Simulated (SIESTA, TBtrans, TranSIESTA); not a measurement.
# Co chain with one bond drawn out by 0.3 Å: electron transport, first of a series, part 2 of 2

Aim: the trend of the conductance over a series that starts from Co chain with one bond drawn out by 0.3 Å. The current runs along the third cell vector; the first and last atoms are layers of the leads.

SIESTA 5.4.2, TranSIESTA 5.4.2 and TBtrans 5.4.2; PBEsol, numerical atomic orbitals (DZP), PseudoDojo norm-conserving files converted to PSML; Green functions with half-infinite leads (the session's first sound run).

So far, conductance (G₀): step 4 (transmission at zero bias, case stretch 0.3 Å) 2.57; step 6 (another cell, case stretch 0.7 Å) 1.29; step 8 (another cell, case stretch 1.2 Å) 0.864.

### Step 10. Transmission at zero bias, case stretch 1.8 Å

This step: PBEsol, numerical atomic orbitals (DZP), PseudoDojo norm-conserving files converted to PSML; open system by non-equilibrium Green functions (TBtrans 5.4.2).

File TBT.fdf:

```
TS.Voltage 0 eV
%block TBT.k
  1 0 0 0.0
  0 1 0 0.0
  0 0 1 0.0
%endblock TBT.k
%block TBT.Contour.line
  from -2.0125 eV to 2.0125 eV
  delta 0.025 eV
  method mid-rule
%endblock TBT.Contour.line
TBT.T.Bulk true
TBT.DOS.Gf true
TBT.T.Eig 3
TBT.Elecs.Eta 0.0001 eV
TBT.DOS.A true
TBT.Current.Orb true
%include DEV.fdf
```

Launch:

```console
OMP_NUM_THREADS=1 mpirun -n 4 tbtrans TBT.fdf > s3.tbt0.out
```

The job ended after 4.3 s (4 MPI ranks of Arm Neoverse V2, shared host; peak memory 0.2 GiB).

Each spin. The transmission by energy, zero at the Fermi level:

| energy (eV) | up | down |
| --- | --- | --- |
| -2.000 | 0.259 | 0.0859 |
| -1.800 | 0.302 | 0.107 |
| -1.600 | 0.345 | 0.135 |
| -1.400 | 0.387 | 0.203 |
| -1.200 | 0.425 | 0.226 |
| -1.000 | 0.458 | 0.247 |
| -0.800 | 0.481 | 0.275 |
| -0.600 | 0.511 | 0.308 |
| -0.400 | 0.541 | 0.349 |
| -0.200 | 0.572 | 0.393 |
| 0.000 | 0.604 | 0.446 |
| 0.200 | 0.638 | 0.502 |
| 0.400 | 0.675 | 0.561 |
| 0.600 | 0.713 | 0.622 |
| 0.800 | 0.752 | 0.684 |
| 1.000 | 0.794 | 0.745 |
| 1.200 | 0.835 | 0.799 |
| 1.400 | 0.876 | 0.843 |
| 1.600 | 0.915 | 0.895 |
| 1.800 | 1.01 | 0.939 |
| 2.000 | 1.10 | 0.982 |

The conductance is 0.525 G0, 0.20 times that of the case stretch 0.3 Å. The largest eigenchannels at the Fermi level pass 0.60 and 0.44.

### Step 11. The junction at zero bias, case stretch 2.5 Å

This step: PBEsol, numerical atomic orbitals (DZP), PseudoDojo norm-conserving files converted to PSML; open system by non-equilibrium Green functions (TranSIESTA 5.4.2).

Changed here: stretch 2.5 Å.

File DEV.fdf:

```
SystemLabel DEV
NumberOfAtoms 12
NumberOfSpecies 1
%block ChemicalSpeciesLabel
  1 27 Co
%endblock ChemicalSpeciesLabel
LatticeConstant 1.0 Ang
%block LatticeVectors
  9.000000 0.000000 0.000000
  0.000000 9.000000 0.000000
  0.000000 0.000000 28.300000
%endblock LatticeVectors
AtomicCoordinatesFormat Ang
%block AtomicCoordinatesAndAtomicSpecies
  4.500000 4.500000 1.075000 1
  4.500000 4.500000 3.225000 1
  4.500000 4.500000 5.375000 1
  4.500000 4.500000 7.525000 1
  4.500000 4.500000 9.675000 1
  4.500000 4.500000 11.825000 1
  4.500000 4.500000 16.475000 1
  4.500000 4.500000 18.625000 1
  4.500000 4.500000 20.775000 1
  4.500000 4.500000 22.925000 1
  4.500000 4.500000 25.075000 1
  4.500000 4.500000 27.225000 1
%endblock AtomicCoordinatesAndAtomicSpecies
%block DM.InitSpin
  1 2.00
  2 2.00
  3 2.00
  4 2.00
  5 2.00
  6 2.00
  7 2.00
  8 2.00
  9 2.00
  10 2.00
  11 2.00
  12 2.00
%endblock DM.InitSpin
XC.Functional GGA
XC.Authors PBEsol
PAO.BasisSize DZP
PAO.EnergyShift 0.01 Ry
PAO.SplitNorm 0.15
Mesh.Cutoff 300 Ry
ElectronicTemperature 300 K
Spin polarized
MaxSCFIterations 200
SCF.MustConverge true
SCF.DM.Tolerance 0.002
SCF.H.Tolerance 0.03 eV
TS.SCF.DM.Tolerance 0.0001
TS.SCF.H.Tolerance 2.205e-04 Ry
SCF.Mixer.Method Pulay
SCF.Mixer.Weight 0.05
SCF.Mixer.History 10
WriteMullikenPop 1
%block kgrid.MonkhorstPack
  1 0 0 0.0
  0 1 0 0.0
  0 0 6 0.0
%endblock kgrid.MonkhorstPack
%block TS.Elecs
  Left
  Right
%endblock TS.Elecs
%block TS.Elec.Left
  HS ELEC.TSHS
  DM-init bulk
  chemical-potential Left
  semi-inf-direction -A3
  electrode-position 1
  bulk true
  Eta 0.0001 eV
  Out-of-core true
  tbt.Out-of-core false
%endblock TS.Elec.Left
%block TS.Elec.Right
  HS ELEC.TSHS
  DM-init bulk
  chemical-potential Right
  semi-inf-direction +A3
  electrode-position end -1
  bulk true
  Eta 0.0001 eV
  Out-of-core true
  tbt.Out-of-core false
%endblock TS.Elec.Right
%block TS.ChemPots
  Left
  Right
%endblock TS.ChemPots
%block TS.ChemPot.Left
  mu V/2
  contour.eq
    begin
      C-Left
      T-Left
    end
%endblock TS.ChemPot.Left
%block TS.Contour.C-Left
  part circle
  from -120.0 eV + V/2 to -10 kT + V/2
  points 40
  method g-legendre
%endblock TS.Contour.C-Left
%block TS.Contour.T-Left
  part tail
  from prev to inf
  points 10
  method g-fermi
%endblock TS.Contour.T-Left
%block TS.ChemPot.Right
  mu -V/2
  contour.eq
    begin
      C-Right
      T-Right
    end
%endblock TS.ChemPot.Right
%block TS.Contour.C-Right
  part circle
  from -120.0 eV - V/2 to -10 kT - V/2
  points 40
  method g-legendre
%endblock TS.Contour.C-Right
%block TS.Contour.T-Right
  part tail
  from prev to inf
  points 10
  method g-fermi
%endblock TS.Contour.T-Right
TS.Elecs.Neglect.Principal true
TS.Contours.Eq.Pole 2.5 eV
%block TS.Contours.nEq
  neq
%endblock TS.Contours.nEq
%block TS.Contour.nEq.neq
  part line
  from -|V|/2 - 5 kT to |V|/2 + 5 kT
  delta 0.02 eV
  method mid-rule
%endblock TS.Contour.nEq.neq
SaveElectrostaticPotential true
DM.UseSaveDM true
SolutionMethod transiesta
TS.Voltage 0 eV
TS.SCF.dQ.Converge false
TS.Contours.nEq.Eta 0.005 eV
```

Launch:

```console
OMP_NUM_THREADS=1 mpirun -n 4 siesta DEV.fdf > s4.scf0.out
```

Elapsed: 36 s, on 4 MPI ranks; peak memory 1.1 GiB.

Mulliken moment by atom:

| atom | Mulliken moment (μB) |
| --- | --- |
| Co1 | 2.28 |
| Co2 | 2.28 |
| Co3 | 2.28 |
| Co4 | 2.32 |
| Co5 | 2.28 |
| Co6 | 2.52 |
| Co7 | 2.52 |
| Co8 | 2.28 |
| Co9 | 2.32 |
| Co10 | 2.28 |
| Co11 | 2.28 |
| Co12 | 2.28 |

The open region is not held to a fixed charge; it ends 0.0086 electron under neutrality, which is small. The largest force on an atom between the electrode layers and over 3 Å from them is 2.1 eV/Å, so this geometry lies well off its minimum at this level.

### Step 12. Transmission at zero bias, case stretch 2.5 Å

This step: PBEsol, numerical atomic orbitals (DZP), PseudoDojo norm-conserving files converted to PSML; open system by non-equilibrium Green functions (TBtrans 5.4.2).

TBT.fdf is that of step 10.

Launch:

```console
OMP_NUM_THREADS=1 mpirun -n 4 tbtrans TBT.fdf > s4.tbt0.out
```

Wall time 4.3 s (4 MPI ranks); peak memory 0.21 GiB.

Each spin. The transmission by energy, zero at the Fermi level:

| energy (eV) | up | down |
| --- | --- | --- |
| -2.000 | 0.0758 | 0.0141 |
| -1.900 | 0.0839 | 0.0162 |
| -1.800 | 0.0944 | 0.0186 |
| -1.700 | 0.104 | 0.0216 |
| -1.600 | 0.114 | 0.0254 |
| -1.500 | 0.123 | 0.0310 |
| -1.400 | 0.132 | 0.0600 |
| -1.300 | 0.140 | 0.0647 |
| -1.200 | 0.147 | 0.0651 |
| -1.100 | 0.154 | 0.0661 |
| -1.000 | 0.160 | 0.0681 |
| -0.900 | 0.167 | 0.0708 |
| -0.800 | 0.172 | 0.0744 |
| -0.700 | 0.177 | 0.0787 |
| -0.600 | 0.182 | 0.0837 |
| -0.500 | 0.188 | 0.0900 |
| -0.400 | 0.194 | 0.0963 |
| -0.300 | 0.200 | 0.104 |
| -0.200 | 0.207 | 0.111 |
| -0.100 | 0.214 | 0.121 |
| 0.000 | 0.222 | 0.130 |
| 0.100 | 0.230 | 0.141 |
| 0.200 | 0.239 | 0.151 |
| 0.300 | 0.249 | 0.163 |
| 0.400 | 0.259 | 0.174 |
| 0.500 | 0.270 | 0.185 |
| 0.600 | 0.282 | 0.197 |
| 0.700 | 0.296 | 0.208 |
| 0.800 | 0.310 | 0.221 |
| 0.900 | 0.325 | 0.233 |
| 1.000 | 0.341 | 0.247 |
| 1.100 | 0.359 | 0.262 |
| 1.200 | 0.378 | 0.279 |
| 1.300 | 0.398 | 0.306 |
| 1.400 | 0.420 | 0.332 |
| 1.500 | 0.444 | 0.360 |
| 1.600 | 0.469 | 0.389 |
| 1.700 | 0.499 | 0.419 |
| 1.800 | 0.533 | 0.451 |
| 1.900 | 0.567 | 0.485 |
| 2.000 | 0.602 | 0.521 |

The conductance is 0.176 G0, 0.068 times that of the case stretch 0.3 Å. The largest eigenchannels at the Fermi level pass 0.22 and 0.13.

### Step 13. Self-consistent junction, 0 V, case stretch 3.2 Å

This step: PBEsol, numerical atomic orbitals (DZP), PseudoDojo norm-conserving files converted to PSML; open system by non-equilibrium Green functions (TranSIESTA 5.4.2).

Changed here: stretch 3.2 Å.

DEV.fdf, as its differences from that of step 11:

```diff
@@ -10,3 +10,3 @@
   0.000000 9.000000 0.000000
-  0.000000 0.000000 28.300000
+  0.000000 0.000000 29.000000
 %endblock LatticeVectors
@@ -20,8 +20,8 @@
   4.500000 4.500000 11.825000 1
-  4.500000 4.500000 16.475000 1
-  4.500000 4.500000 18.625000 1
-  4.500000 4.500000 20.775000 1
-  4.500000 4.500000 22.925000 1
-  4.500000 4.500000 25.075000 1
-  4.500000 4.500000 27.225000 1
+  4.500000 4.500000 17.175000 1
+  4.500000 4.500000 19.325000 1
+  4.500000 4.500000 21.475000 1
+  4.500000 4.500000 23.625000 1
+  4.500000 4.500000 25.775000 1
+  4.500000 4.500000 27.925000 1
 %endblock AtomicCoordinatesAndAtomicSpecies
```

Launch:

```console
OMP_NUM_THREADS=1 mpirun -n 4 siesta DEV.fdf > s5.scf0.out
```

Elapsed: 49 s, on 4 MPI ranks; peak memory 1.1 GiB.

Mulliken moment by atom:

| atom | Mulliken moment (μB) |
| --- | --- |
| Co1 | 2.28 |
| Co2 | 2.28 |
| Co3 | 2.28 |
| Co4 | 2.33 |
| Co5 | 2.28 |
| Co6 | 2.51 |
| Co7 | 2.51 |
| Co8 | 2.28 |
| Co9 | 2.33 |
| Co10 | 2.28 |
| Co11 | 2.28 |
| Co12 | 2.28 |

The open region is not held to a fixed charge; it ends 0.012 electron under neutrality, which is small. The largest force on an atom between the electrode layers and over 3 Å from them is 2.2 eV/Å, so this geometry lies well off its minimum at this level.

### Step 14. T(E) at 0 V, case stretch 3.2 Å

This step: PBEsol, numerical atomic orbitals (DZP), PseudoDojo norm-conserving files converted to PSML; open system by non-equilibrium Green functions (TBtrans 5.4.2).

TBT.fdf is that of step 12.

Launch:

```console
OMP_NUM_THREADS=1 mpirun -n 4 tbtrans TBT.fdf > s5.tbt0.out
```

Run time: 4.3 s. Hardware: 4 MPI ranks; peak memory 0.22 GiB.

Each spin. Table of transmission by energy, zero at the Fermi level:

| energy (eV) | up | down |
| --- | --- | --- |
| -2.000 | 0.0120 | 0.00123 |
| -1.900 | 0.0134 | 0.00145 |
| -1.800 | 0.0152 | 0.00172 |
| -1.700 | 0.0169 | 0.00206 |
| -1.600 | 0.0185 | 0.00254 |
| -1.500 | 0.0199 | 0.00329 |
| -1.400 | 0.0210 | 0.0104 |
| -1.300 | 0.0220 | 0.0121 |
| -1.200 | 0.0228 | 0.0117 |
| -1.100 | 0.0236 | 0.0115 |
| -1.000 | 0.0242 | 0.0113 |
| -0.900 | 0.0250 | 0.0114 |
| -0.800 | 0.0258 | 0.0117 |
| -0.700 | 0.0265 | 0.0121 |
| -0.600 | 0.0271 | 0.0127 |
| -0.500 | 0.0278 | 0.0135 |
| -0.400 | 0.0286 | 0.0143 |
| -0.300 | 0.0294 | 0.0153 |
| -0.200 | 0.0303 | 0.0164 |
| -0.100 | 0.0313 | 0.0178 |
| 0.000 | 0.0324 | 0.0192 |
| 0.100 | 0.0336 | 0.0207 |
| 0.200 | 0.0349 | 0.0223 |
| 0.300 | 0.0364 | 0.0239 |
| 0.400 | 0.0380 | 0.0255 |
| 0.500 | 0.0397 | 0.0269 |
| 0.600 | 0.0416 | 0.0282 |
| 0.700 | 0.0438 | 0.0293 |
| 0.800 | 0.0461 | 0.0304 |
| 0.900 | 0.0487 | 0.0314 |
| 1.000 | 0.0515 | 0.0326 |
| 1.100 | 0.0546 | 0.0337 |
| 1.200 | 0.0580 | 0.0349 |
| 1.300 | 0.0619 | 0.0392 |
| 1.400 | 0.0661 | 0.0434 |
| 1.500 | 0.0708 | 0.0479 |
| 1.600 | 0.0760 | 0.0528 |
| 1.700 | 0.0819 | 0.0582 |
| 1.800 | 0.0887 | 0.0641 |
| 1.900 | 0.0961 | 0.0706 |
| 2.000 | 0.104 | 0.0779 |

The conductance is 0.0258 G0, 0.010 times that of the case stretch 0.3 Å. The largest eigenchannels at the Fermi level pass 0.032 and 0.019. The thermopower is negative, since T(E) rises through the Fermi level.

### Step 15. Side by side

The series side by side:

| case | conductance (G₀) | thermopower (μV/K) |
| --- | --- | --- |
| stretch 0.3 Å | 2.571 | -0.1329 |
| stretch 0.7 Å | 1.289 | -1.970 |
| stretch 1.2 Å | 0.8643 | -1.675 |
| stretch 1.8 Å | 0.5252 | -3.044 |
| stretch 2.5 Å | 0.1760 | -3.755 |
| stretch 3.2 Å | 0.02581 | -3.732 |

The runs together, line up. The transmission, up by energy, zero at the Fermi level:

| energy (eV) | stretch 0.3 Å | stretch 0.7 Å | stretch 1.2 Å | stretch 1.8 Å | stretch 2.5 Å | stretch 3.2 Å |
| --- | --- | --- | --- | --- | --- | --- |
| -2.000 | 3.27 | 1.62 | 0.667 | 0.259 | 0.0758 | 0.0120 |
| -1.800 | 3.34 | 1.68 | 0.726 | 0.302 | 0.0944 | 0.0152 |
| -1.600 | 3.31 | 1.63 | 0.769 | 0.345 | 0.114 | 0.0185 |
| -1.400 | 3.15 | 1.49 | 0.798 | 0.387 | 0.132 | 0.0210 |
| -1.200 | 2.80 | 1.31 | 0.815 | 0.425 | 0.147 | 0.0228 |
| -1.000 | 2.11 | 1.13 | 0.821 | 0.458 | 0.160 | 0.0242 |
| -0.800 | 0.999 | 0.976 | 0.818 | 0.481 | 0.172 | 0.0258 |
| -0.600 | 0.999 | 0.980 | 0.839 | 0.511 | 0.182 | 0.0271 |
| -0.400 | 0.999 | 0.984 | 0.858 | 0.541 | 0.194 | 0.0286 |
| -0.200 | 1.000 | 0.988 | 0.877 | 0.572 | 0.207 | 0.0303 |
| 0.000 | 1.000 | 0.991 | 0.896 | 0.604 | 0.222 | 0.0324 |
| 0.200 | 1.000 | 0.994 | 0.914 | 0.638 | 0.239 | 0.0349 |
| 0.400 | 1.000 | 0.997 | 0.931 | 0.675 | 0.259 | 0.0380 |
| 0.600 | 1.000 | 0.999 | 0.948 | 0.713 | 0.282 | 0.0416 |
| 0.800 | 0.999 | 1.000 | 0.963 | 0.752 | 0.310 | 0.0461 |
| 1.000 | 0.998 | 1.000 | 0.977 | 0.794 | 0.341 | 0.0515 |
| 1.200 | 0.997 | 0.998 | 0.988 | 0.835 | 0.378 | 0.0580 |
| 1.400 | 0.995 | 0.995 | 0.996 | 0.876 | 0.420 | 0.0661 |
| 1.600 | 0.993 | 0.990 | 1.000 | 0.915 | 0.469 | 0.0760 |
| 1.800 | 2.83 | 1.99 | 1.29 | 1.01 | 0.533 | 0.0887 |
| 2.000 | 2.90 | 2.30 | 1.50 | 1.10 | 0.602 | 0.104 |

### Step 16. The series

This step: conductance over a series of junctions (SIESTA post-processed).

The members are gathered to read the trend.

Table of conductance by stretch:

| stretch (Å) | conductance (G0 = 2e²/h, a cell) |
| --- | --- |
| 0.30 | 2.57 |
| 0.70 | 1.29 |
| 1.20 | 0.864 |
| 1.80 | 0.525 |
| 2.50 | 0.176 |
| 3.20 | 0.0258 |

Table of thermopower by stretch:

| stretch (Å) | thermopower (μV/K) |
| --- | --- |
| 0.30 | -0.133 |
| 0.70 | -1.97 |
| 1.20 | -1.67 |
| 1.80 | -3.04 |
| 2.50 | -3.76 |
| 3.20 | -3.73 |

### Step 17. Results

```
conductance, stretch 0.3 Å : 2.57 G₀
conductance, stretch 3.2 Å : 0.0258 G₀
```

The conductance goes from 2.57 to 0.0258 G0 as the stretch goes from 0.3 to 3.2 Å, falling at every step. In the case stretch 0.3 Å the junction passes 74 % of what the lead's channels allow. Its spin polarisation (up − down)/(up + down) at the Fermi level is -61 %, and it runs from -61 to -61 % within 0.08 eV. The geometry stands as built, unrelaxed. The gap nears the reach of the confined orbitals, which cut the vacuum tails short, so tunnelling comes out too weak there. The leads are evenly spaced chains of single atoms, an idealisation: real ones can dimerise or buckle. Of the session's 21 records, 7 are not shown: repeated electrode runs and relaxations, cycles of the same form as earlier ones, some side tests of settings, or summaries that rest on unsound runs.

[Logs are printed without paths, hosts, clocks, repeated set-up lines and the standing remarks that a program may print on its own settings, such as how far it seeks lower states.]

[Hosts, paths, dates, database ids (printed as entryN), source tags and the programs' standing remarks are cut or masked in the printed files.]
